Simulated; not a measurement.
# 1T-ZnBr2 bilayer, AB: gap against applied field, fitted and tested on a withheld row

System: 1T-ZnBr2 bilayer, AB, 4 Br and 2 Zn in the cell. Cell as run: a = 3.745, b = 3.745, c = 27.242 Å, angles 90.0, 90.0, 120.0°, 6 atoms. From the study “1T-ZnBr2 bilayer (AB) in a perpendicular field”.

Method: plane-wave DFT, PBE-D3(BJ), built-in PAW; response to a field along the normal, atoms held. The program's warnings: xc potential rough in thin density. Semilocal functionals give gaps that are too small, and excitons are not included. The field series itself is without spin-orbit coupling.

The smaller of the gaps on the path and on the k-mesh, counted as 0 under 0.03 eV; in a wide-gap layer a fall can come from a state in the tilted vacuum.

The table, with one value held back:

| applied field (V/Å) | gap (eV) |
| --- | --- |
| -0.25 | 2.9954 |
| -0.03 | 3.2857 |
| 0 | 3.2981 |
| 0.03 | 3.2857 |
| 0.15 | ? |
| 0.25 | 2.9954 |

**Question.** What gap should the row at applied field = 0.15 V/Å hold? Fit a suitable law to the other rows.

**Law.** A field shifts band edges to first order where they sit on different layers and to second order through mixing, so the gap is fitted as a parabola in the field. In symbols, E_g = c0 + c1 F + c2 F², with gap in eV.

**Fit.** Least squares on 5 rows gives c0 = 3.29271, c1 = 0 and c2 = -4.75766.

| applied field (V/Å) | computed | fit | computed − fit |
| --- | --- | --- | --- |
| -0.25 | 2.9954 | 2.99536 | 0.00004 |
| -0.03 | 3.2857 | 3.28843 | -0.00273 |
| 0 | 3.2981 | 3.29271 | 0.00539 |
| 0.03 | 3.2857 | 3.28843 | -0.00273 |
| 0.25 | 2.9954 | 2.99536 | 0.00004 |

The linear term is 0 eV per V/Å and the quadratic one -4.76 eV per (V/Å)².

**Prediction.** At applied field = 0.15 V/Å the law predicts 3.18566 eV. The computed value is 3.1460 eV, 0.03966 below the prediction (1.2 % of it). The row lies between fitted rows, so this is an interpolation. The miss is 13 times the rms residual of the fit, 0.00296.

So the prediction fails: the law follows the fitted rows but not this one.

Wall times in the study that this comes from, which may hold more runs than are used here (PBE-D3(BJ), ZnBr2, 6 atoms, k-mesh 18×18×1, cutoff 420 eV), all on 4 threads of Arm Neoverse V1, shared host:

| run | runs | wall time |
| --- | --- | --- |
| SCF, bands and DOS | 2 | 30 to 31 s each |
| SCF and bands | 4 | 21 to 22 s each |

[Hosts, paths, dates, database ids (printed as entryN), source tags and the programs' standing remarks are cut or masked in the printed files.]

[Maps of the electrostatic potential energy from the program leave out the sawtooth potential of an applied field or a dipole correction, so their vacuum need not be flat; planar profiles and work functions include it.]
